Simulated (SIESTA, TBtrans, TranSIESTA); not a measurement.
# Transport through 1 layer of W in Ag(111), on the host's in-plane sites, first of a series, part 2 of 2

How does the conductance change along a series of junctions, the first being 1 layer of W in Ag(111), on the host's in-plane sites? The current runs along the third cell vector; the first and last atoms are layers of the leads.

SIESTA 5.4.2 and TBtrans 5.4.2; LDA, numerical atomic orbitals (DZP), PseudoDojo norm-conserving files converted to PSML; Green functions with half-infinite leads (the session's first sound run).

So far, conductance (G₀): step 4 (T(E) at 0 V, 15 atoms, case layers 1) 0.512; step 6 (2 layers of W in Ag(111), on the host's in-plane sites, case …) 0.544. Also open channels of the lead: step 4 0.805.

## Step 8: Transmission at zero bias, 15 atoms, case layers 3

This step: LDA, numerical atomic orbitals (DZP), PseudoDojo norm-conserving files converted to PSML; Hamiltonian of the periodic cell between leads' self-energies (TBtrans 5.4.2).

TBT.fdf reads:

```
TS.Voltage 0 eV
TBT.HS DEV.TSHS
%block TBT.k
  18 0 0 0.0
  0 18 0 0.0
  0 0 1 0.0
%endblock TBT.k
%block TBT.Contour.line
  from -1.02 eV to 1.02 eV
  delta 0.04 eV
  method mid-rule
%endblock TBT.Contour.line
TBT.T.Bulk true
TBT.DOS.Gf true
TBT.T.Eig 0
TBT.Elecs.Eta 0.0001 eV
%include DEV.fdf
```

Run with:

```console
OMP_NUM_THREADS=1 mpirun -n 4 tbtrans TBT.fdf > s2.tbt0.out
```

Run time: 51 s. Hardware: 4 MPI ranks of Arm Neoverse V1, shared host; peak memory 0.21 GiB.

One spin. Transmission against energy, zero at the Fermi level:

energy (eV), transmission and a bar from the least value:
```
   -1.000      0.397 ###############
   -0.920      0.371 ############
   -0.800      0.345 #########
   -0.720      0.338 ########
   -0.600      0.300 ###
   -0.520      0.277 
   -0.440      0.308 ####
   -0.320      0.400 ###############
   -0.240      0.436 ####################
   -0.160      0.441 #####################
   -0.040      0.515 ##############################
    0.000      0.476 #########################
    0.040      0.445 #####################
    0.160      0.375 ############
    0.240      0.357 ##########
    0.320      0.402 ################
    0.440      0.360 ##########
    0.520      0.332 #######
    0.600      0.291 ##
    0.720      0.331 #######
    0.800      0.333 #######
    0.880      0.350 #########
    0.920      0.343 ########
    1.000      0.349 #########
```

The conductance is 0.473 G0, 7.6 % under that of the case layers 1. Per area that is a resistance of 0.00203 Ω µm², or 0.848 fΩ m² once the contact resistance of the lead's 0.8113 channels (thermal mean) is taken off.

## Step 9: Self-consistent junction, 0 V, 18 atoms, case layers 4

This step: LDA, numerical atomic orbitals (DZP), PseudoDojo norm-conserving files converted to PSML; periodic run of the junction (SIESTA 5.4.2).

System of this step: 4 layers of W in Ag(111), on the host's in-plane sites. The cell holds 18 atoms: 14 Ag and 4 W. Its edges and angles: a = 2.934 Å, b = 2.934 Å, c = 42.168 Å, α = 90.0°, β = 90.0°, γ = 60.0°. Regions: left electrode layer, 3 atoms (3 Ag); scattering region, 12 atoms (8 Ag and 4 W); right electrode layer, 3 atoms (3 Ag). The structure's axis is c.

Changed here: layers 4.

DEV.fdf reads:

```
SystemLabel DEV
NumberOfAtoms 18
NumberOfSpecies 2
%block ChemicalSpeciesLabel
  1 47 Ag
  2 74 W
%endblock ChemicalSpeciesLabel
LatticeConstant 1.0 Ang
%block LatticeVectors
  2.934493 0.000000 0.000000
  1.467247 2.541346 0.000000
  0.000000 0.000000 42.168165
%endblock LatticeVectors
AtomicCoordinatesFormat Ang
%block AtomicCoordinatesAndAtomicSpecies
  0.000000 0.000000 1.198002 1
  1.467247 0.847115 3.594005 1
  2.934493 1.694230 5.990009 1
  0.000000 0.000000 8.386013 1
  1.467247 0.847115 10.782016 1
  2.934493 1.694230 13.178020 1
  0.000000 0.000000 15.454036 2
  1.467247 0.847115 17.610065 2
  2.934493 1.694230 19.766093 2
  0.000000 0.000000 21.922122 2
  1.467247 0.847115 24.198138 1
  2.934493 1.694230 26.594142 1
  0.000000 0.000000 28.990145 1
  1.467247 0.847115 31.386149 1
  2.934493 1.694230 33.782153 1
  0.000000 0.000000 36.178156 1
  1.467247 0.847115 38.574160 1
  2.934493 1.694230 40.970164 1
%endblock AtomicCoordinatesAndAtomicSpecies
XC.Functional LDA
XC.Authors PW92
PAO.BasisSize DZP
PAO.EnergyShift 0.01 Ry
PAO.SplitNorm 0.15
Mesh.Cutoff 300 Ry
ElectronicTemperature 300 K
Spin non-polarized
MaxSCFIterations 200
SCF.MustConverge true
SCF.DM.Tolerance 0.0001
SCF.H.Tolerance 0.001 eV
SCF.Mixer.Method Pulay
SCF.Mixer.Weight 0.05
SCF.Mixer.History 10
WriteMullikenPop 1
%block kgrid.MonkhorstPack
  10 0 0 0.0
  0 10 0 0.0
  0 0 2 0.0
%endblock kgrid.MonkhorstPack
%block TS.Elecs
  Left
  Right
%endblock TS.Elecs
%block TS.Elec.Left
  HS ELEC.TSHS
  DM-init bulk
  chemical-potential Left
  semi-inf-direction -A3
  electrode-position 1
  bulk true
  Eta 0.0001 eV
  Out-of-core true
  tbt.Out-of-core false
%endblock TS.Elec.Left
%block TS.Elec.Right
  HS ELEC.TSHS
  DM-init bulk
  chemical-potential Right
  semi-inf-direction +A3
  electrode-position end -1
  bulk true
  Eta 0.0001 eV
  Out-of-core true
  tbt.Out-of-core false
%endblock TS.Elec.Right
%block TS.ChemPots
  Left
  Right
%endblock TS.ChemPots
%block TS.ChemPot.Left
  mu V/2
  contour.eq
    begin
      C-Left
      T-Left
    end
%endblock TS.ChemPot.Left
%block TS.Contour.C-Left
  part circle
  from -110.0 eV + V/2 to -10 kT + V/2
  points 40
  method g-legendre
%endblock TS.Contour.C-Left
%block TS.Contour.T-Left
  part tail
  from prev to inf
  points 10
  method g-fermi
%endblock TS.Contour.T-Left
%block TS.ChemPot.Right
  mu -V/2
  contour.eq
    begin
      C-Right
      T-Right
    end
%endblock TS.ChemPot.Right
%block TS.Contour.C-Right
  part circle
  from -110.0 eV - V/2 to -10 kT - V/2
  points 40
  method g-legendre
%endblock TS.Contour.C-Right
%block TS.Contour.T-Right
  part tail
  from prev to inf
  points 10
  method g-fermi
%endblock TS.Contour.T-Right
TS.Elecs.Neglect.Principal true
TS.Contours.Eq.Pole 2.5 eV
%block TS.Contours.nEq
  neq
%endblock TS.Contours.nEq
%block TS.Contour.nEq.neq
  part line
  from -|V|/2 - 5 kT to |V|/2 + 5 kT
  delta 0.02 eV
  method mid-rule
%endblock TS.Contour.nEq.neq
Diag.ParallelOverK true
SaveElectrostaticPotential true
DM.UseSaveDM true
SolutionMethod diagon
TS.HS.Save true
```

Run with:

```console
OMP_NUM_THREADS=1 mpirun -n 4 siesta DEV.fdf > s3.scf0.out
```

Wall time 2.9 min (4 MPI ranks); peak memory 1 GiB.

Counted from each run's Fermi level, the end layer's on-site energies lie 0.029 eV from those of the bulk electrode, a small step on average.

## Step 10: Transmission at zero bias, 18 atoms, case layers 4

This step: LDA, numerical atomic orbitals (DZP), PseudoDojo norm-conserving files converted to PSML; Hamiltonian of the periodic cell between leads' self-energies (TBtrans 5.4.2).

TBT.fdf is that of step 8.

Run with:

```console
OMP_NUM_THREADS=1 mpirun -n 4 tbtrans TBT.fdf > s3.tbt0.out
```

Elapsed: 54 s, on 4 MPI ranks; peak memory 0.22 GiB.

One spin. The transmission by energy, zero at the Fermi level:

| energy (eV) | transmission |
| --- | --- |
| -1.000 | 0.428 |
| -0.960 | 0.418 |
| -0.880 | 0.433 |
| -0.840 | 0.409 |
| -0.800 | 0.359 |
| -0.720 | 0.410 |
| -0.680 | 0.407 |
| -0.640 | 0.417 |
| -0.560 | 0.353 |
| -0.520 | 0.363 |
| -0.440 | 0.441 |
| -0.400 | 0.481 |
| -0.360 | 0.498 |
| -0.280 | 0.474 |
| -0.240 | 0.478 |
| -0.200 | 0.451 |
| -0.120 | 0.438 |
| -0.080 | 0.450 |
| -0.040 | 0.462 |
| 0.000 | 0.472 |
| 0.040 | 0.529 |
| 0.080 | 0.541 |
| 0.120 | 0.527 |
| 0.200 | 0.472 |
| 0.240 | 0.443 |
| 0.280 | 0.428 |
| 0.360 | 0.367 |
| 0.400 | 0.346 |
| 0.440 | 0.328 |
| 0.520 | 0.377 |
| 0.560 | 0.371 |
| 0.640 | 0.294 |
| 0.680 | 0.295 |
| 0.720 | 0.288 |
| 0.800 | 0.282 |
| 0.840 | 0.280 |
| 0.880 | 0.289 |
| 0.960 | 0.278 |
| 1.000 | 0.276 |

The conductance is 0.486 G0, 5.1 % under that of the case layers 1. Per area that is a resistance of 0.00198 Ω µm², or 0.793 fΩ m² once the contact resistance of the lead's 0.8113 channels (thermal mean) is taken off.

## Step 11: The junction at zero bias, 18 atoms, case layers 5

This step: LDA, numerical atomic orbitals (DZP), PseudoDojo norm-conserving files converted to PSML; periodic run of the junction (SIESTA 5.4.2).

System of this step: 5 layers of W in Ag(111), on the host's in-plane sites. The cell holds 18 atoms: 13 Ag and 5 W. Its edges and angles: a = 2.934 Å, b = 2.934 Å, c = 41.928 Å, α = 90.0°, β = 90.0°, γ = 60.0°. Regions: left electrode layer, 3 atoms (3 Ag); scattering region, 12 atoms (7 Ag and 5 W); right electrode layer, 3 atoms (3 Ag). The structure's axis is c.

Changed here: layers 5.

DEV.fdf: that of step 9 with these lines changed.

```diff
@@ -11,3 +11,3 @@
   1.467247 2.541346 0.000000
-  0.000000 0.000000 42.168165
+  0.000000 0.000000 41.928190
 %endblock LatticeVectors
@@ -25,10 +25,10 @@
   0.000000 0.000000 21.922122 2
-  1.467247 0.847115 24.198138 1
-  2.934493 1.694230 26.594142 1
-  0.000000 0.000000 28.990145 1
-  1.467247 0.847115 31.386149 1
-  2.934493 1.694230 33.782153 1
-  0.000000 0.000000 36.178156 1
-  1.467247 0.847115 38.574160 1
-  2.934493 1.694230 40.970164 1
+  1.467247 0.847115 24.078151 2
+  2.934493 1.694230 26.354167 1
+  0.000000 0.000000 28.750171 1
+  1.467247 0.847115 31.146174 1
+  2.934493 1.694230 33.542178 1
+  0.000000 0.000000 35.938181 1
+  1.467247 0.847115 38.334185 1
+  2.934493 1.694230 40.730189 1
 %endblock AtomicCoordinatesAndAtomicSpecies
```

Run with:

```console
OMP_NUM_THREADS=1 mpirun -n 4 siesta DEV.fdf > s4.scf0.out
```

Wall time 2.8 min (4 MPI ranks); peak memory 1 GiB.

Counted from each run's Fermi level, the end layer's on-site energies lie 0.0074 eV from those of the bulk electrode, a small step on average.

## Step 12: T(E) at 0 V, 18 atoms, case layers 5

This step: LDA, numerical atomic orbitals (DZP), PseudoDojo norm-conserving files converted to PSML; Hamiltonian of the periodic cell between leads' self-energies (TBtrans 5.4.2).

TBT.fdf is that of step 10.

Run with:

```console
OMP_NUM_THREADS=1 mpirun -n 4 tbtrans TBT.fdf > s4.tbt0.out
```

The job ended after 55 s (4 MPI ranks; peak memory 0.23 GiB).

One spin. The transmission by energy, zero at the Fermi level:

| energy (eV) | transmission |
| --- | --- |
| -1.000 | 0.468 |
| -0.960 | 0.486 |
| -0.920 | 0.478 |
| -0.800 | 0.419 |
| -0.720 | 0.351 |
| -0.600 | 0.323 |
| -0.520 | 0.295 |
| -0.440 | 0.339 |
| -0.400 | 0.363 |
| -0.320 | 0.369 |
| -0.240 | 0.391 |
| -0.160 | 0.386 |
| -0.080 | 0.400 |
| -0.040 | 0.340 |
| 0.000 | 0.320 |
| 0.040 | 0.328 |
| 0.160 | 0.374 |
| 0.240 | 0.355 |
| 0.320 | 0.316 |
| 0.440 | 0.314 |
| 0.520 | 0.236 |
| 0.600 | 0.221 |
| 0.720 | 0.274 |
| 0.800 | 0.263 |
| 0.920 | 0.243 |
| 1.000 | 0.270 |

The conductance is 0.337 G0, 0.66 times that of the case layers 1. Per area that is a resistance of 0.00286 Ω µm², or 1.67 fΩ m² once the contact resistance of the lead's 0.8113 channels (thermal mean) is taken off.

## Step 13: The junction at zero bias, 18 atoms, case layers 6

This step: LDA, numerical atomic orbitals (DZP), PseudoDojo norm-conserving files converted to PSML; periodic run of the junction (SIESTA 5.4.2).

System of this step: 6 layers of W in Ag(111), on the host's in-plane sites. The cell holds 18 atoms: 12 Ag and 6 W. Cell: a = 2.934 Å, b = 2.934 Å, c = 41.688 Å, α = 90.0°, β = 90.0°, γ = 60.0°. Regions: left electrode layer, 3 atoms (3 Ag); scattering region, 12 atoms (6 Ag and 6 W); right electrode layer, 3 atoms (3 Ag). The structure's axis is c.

Changed here: layers 6.

DEV.fdf: that of step 11 with these lines changed.

```diff
@@ -11,3 +11,3 @@
   1.467247 2.541346 0.000000
-  0.000000 0.000000 41.928190
+  0.000000 0.000000 41.688216
 %endblock LatticeVectors
@@ -26,9 +26,9 @@
   1.467247 0.847115 24.078151 2
-  2.934493 1.694230 26.354167 1
-  0.000000 0.000000 28.750171 1
-  1.467247 0.847115 31.146174 1
-  2.934493 1.694230 33.542178 1
-  0.000000 0.000000 35.938181 1
-  1.467247 0.847115 38.334185 1
-  2.934493 1.694230 40.730189 1
+  2.934493 1.694230 26.234179 2
+  0.000000 0.000000 28.510196 1
+  1.467247 0.847115 30.906199 1
+  2.934493 1.694230 33.302203 1
+  0.000000 0.000000 35.698206 1
+  1.467247 0.847115 38.094210 1
+  2.934493 1.694230 40.490214 1
 %endblock AtomicCoordinatesAndAtomicSpecies
```

Run with:

```console
OMP_NUM_THREADS=1 mpirun -n 4 siesta DEV.fdf > s5.scf0.out
```

Wall time 2.9 min (4 MPI ranks); peak memory 1 GiB.

Counted from each run's Fermi level, the end layer's on-site energies lie 0.0025 eV from those of the bulk electrode, a small step on average.

## Step 14: Transmission at zero bias, 18 atoms, case layers 6

This step: LDA, numerical atomic orbitals (DZP), PseudoDojo norm-conserving files converted to PSML; Hamiltonian of the periodic cell between leads' self-energies (TBtrans 5.4.2).

TBT.fdf is that of step 12.

Run with:

```console
OMP_NUM_THREADS=1 mpirun -n 4 tbtrans TBT.fdf > s5.tbt0.out
```

The job ended after 55 s (4 MPI ranks; peak memory 0.24 GiB).

One spin. Transmission against energy, zero at the Fermi level:

| energy (eV) | transmission |
| --- | --- |
| -1.000 | 0.420 |
| -0.920 | 0.316 |
| -0.880 | 0.304 |
| -0.800 | 0.303 |
| -0.720 | 0.299 |
| -0.640 | 0.298 |
| -0.600 | 0.295 |
| -0.520 | 0.314 |
| -0.440 | 0.336 |
| -0.400 | 0.357 |
| -0.360 | 0.324 |
| -0.320 | 0.313 |
| -0.240 | 0.365 |
| -0.200 | 0.376 |
| -0.160 | 0.336 |
| -0.120 | 0.320 |
| -0.040 | 0.266 |
| 0.000 | 0.252 |
| 0.040 | 0.260 |
| 0.120 | 0.265 |
| 0.160 | 0.278 |
| 0.240 | 0.318 |
| 0.320 | 0.326 |
| 0.360 | 0.363 |
| 0.440 | 0.331 |
| 0.480 | 0.352 |
| 0.520 | 0.302 |
| 0.600 | 0.212 |
| 0.640 | 0.197 |
| 0.720 | 0.219 |
| 0.800 | 0.192 |
| 0.880 | 0.235 |
| 0.920 | 0.268 |
| 1.000 | 0.242 |

The conductance is 0.262 G0, 0.51 times that of the case layers 1. Per area that is a resistance of 0.00367 Ω µm², or 2.49 fΩ m² once the contact resistance of the lead's 0.8113 channels (thermal mean) is taken off.

## Step 15: The series together

Results by setting:

| case | conductance (G₀) |
| --- | --- |
| layers 1 | 0.5121 |
| layers 2 | 0.5442 |
| layers 3 | 0.4731 |
| layers 4 | 0.4862 |
| layers 5 | 0.3370 |
| layers 6 | 0.2620 |

The runs together. The transmission by energy, zero at the Fermi level:

| energy (eV) | layers 1 | layers 2 | layers 3 | layers 4 | layers 5 | layers 6 |
| --- | --- | --- | --- | --- | --- | --- |
| -1.000 | 0.303 | 0.323 | 0.397 | 0.428 | 0.468 | 0.420 |
| -0.920 | 0.333 | 0.329 | 0.371 | 0.419 | 0.478 | 0.316 |
| -0.800 | 0.360 | 0.353 | 0.345 | 0.359 | 0.419 | 0.303 |
| -0.680 | 0.386 | 0.379 | 0.324 | 0.407 | 0.322 | 0.286 |
| -0.600 | 0.407 | 0.402 | 0.300 | 0.407 | 0.323 | 0.295 |
| -0.520 | 0.408 | 0.465 | 0.277 | 0.363 | 0.295 | 0.314 |
| -0.400 | 0.462 | 0.470 | 0.339 | 0.481 | 0.363 | 0.357 |
| -0.280 | 0.518 | 0.549 | 0.410 | 0.474 | 0.379 | 0.329 |
| -0.200 | 0.530 | 0.548 | 0.459 | 0.451 | 0.388 | 0.376 |
| -0.160 | 0.536 | 0.565 | 0.441 | 0.439 | 0.386 | 0.336 |
| -0.120 | 0.535 | 0.563 | 0.465 | 0.438 | 0.399 | 0.320 |
| 0.000 | 0.507 | 0.540 | 0.476 | 0.472 | 0.320 | 0.252 |
| 0.120 | 0.493 | 0.538 | 0.388 | 0.527 | 0.367 | 0.265 |
| 0.200 | 0.451 | 0.506 | 0.343 | 0.472 | 0.345 | 0.277 |
| 0.280 | 0.459 | 0.467 | 0.385 | 0.428 | 0.316 | 0.312 |
| 0.400 | 0.452 | 0.378 | 0.378 | 0.346 | 0.307 | 0.357 |
| 0.520 | 0.466 | 0.365 | 0.332 | 0.377 | 0.236 | 0.302 |
| 0.600 | 0.456 | 0.375 | 0.291 | 0.332 | 0.221 | 0.212 |
| 0.680 | 0.461 | 0.339 | 0.302 | 0.295 | 0.269 | 0.217 |
| 0.800 | 0.467 | 0.343 | 0.333 | 0.282 | 0.263 | 0.192 |
| 0.920 | 0.460 | 0.334 | 0.343 | 0.298 | 0.243 | 0.268 |
| 1.000 | 0.458 | 0.327 | 0.349 | 0.276 | 0.270 | 0.242 |

## Step 16: Trend over the series

This step: conductance over a series of junctions (SIESTA post-processed).

The members are gathered to read the trend.

The conductance by layers:

| layers | conductance (G0 = 2e²/h, a cell) |
| --- | --- |
| 1.00 | 0.512 |
| 2.00 | 0.544 |
| 3.00 | 0.473 |
| 4.00 | 0.486 |
| 5.00 | 0.337 |
| 6.00 | 0.262 |

## Step 17: Results

```
conductance, layers 1 : 0.512 G₀
conductance, layers 6 : 0.262 G₀
```

In words: The conductance goes from 0.512 to 0.262 G0 as the number of layers goes from 1 to 6, not monotonically: its largest value, 0.544 G0, lies at 2 and its least, 0.262 G0, at 6. In the case layers 1 the junction passes 63 % of what the lead's channels allow. The geometry stands as built, unrelaxed. In the case layers 5 T(E) doesn't run one way near the Fermi level; it lies from 0.32 to 0.40 within 0.08 eV. The transverse mesh and the energy step were not refined, so the conductance is not shown to be converged. The film keeps the host's in-plane lattice and layer stacking, a strained phase that need not be stable. fcc stacking is not the stable structure of W, so the film is a hypothetical or metastable phase. Spin-orbit coupling is left out. Of the session's 22 records, 8 are not shown: repeated electrode runs and relaxations, cycles of the same form as earlier ones, some side tests of settings, or summaries that rest on unsound runs.

[Logs are printed without paths, hosts, clocks, repeated set-up lines and the standing remarks that a program may print on its own settings, such as how far it seeks lower states.]

[Hosts, paths, dates, database ids (printed as entryN), source tags and the programs' standing remarks are cut or masked in the printed files.]
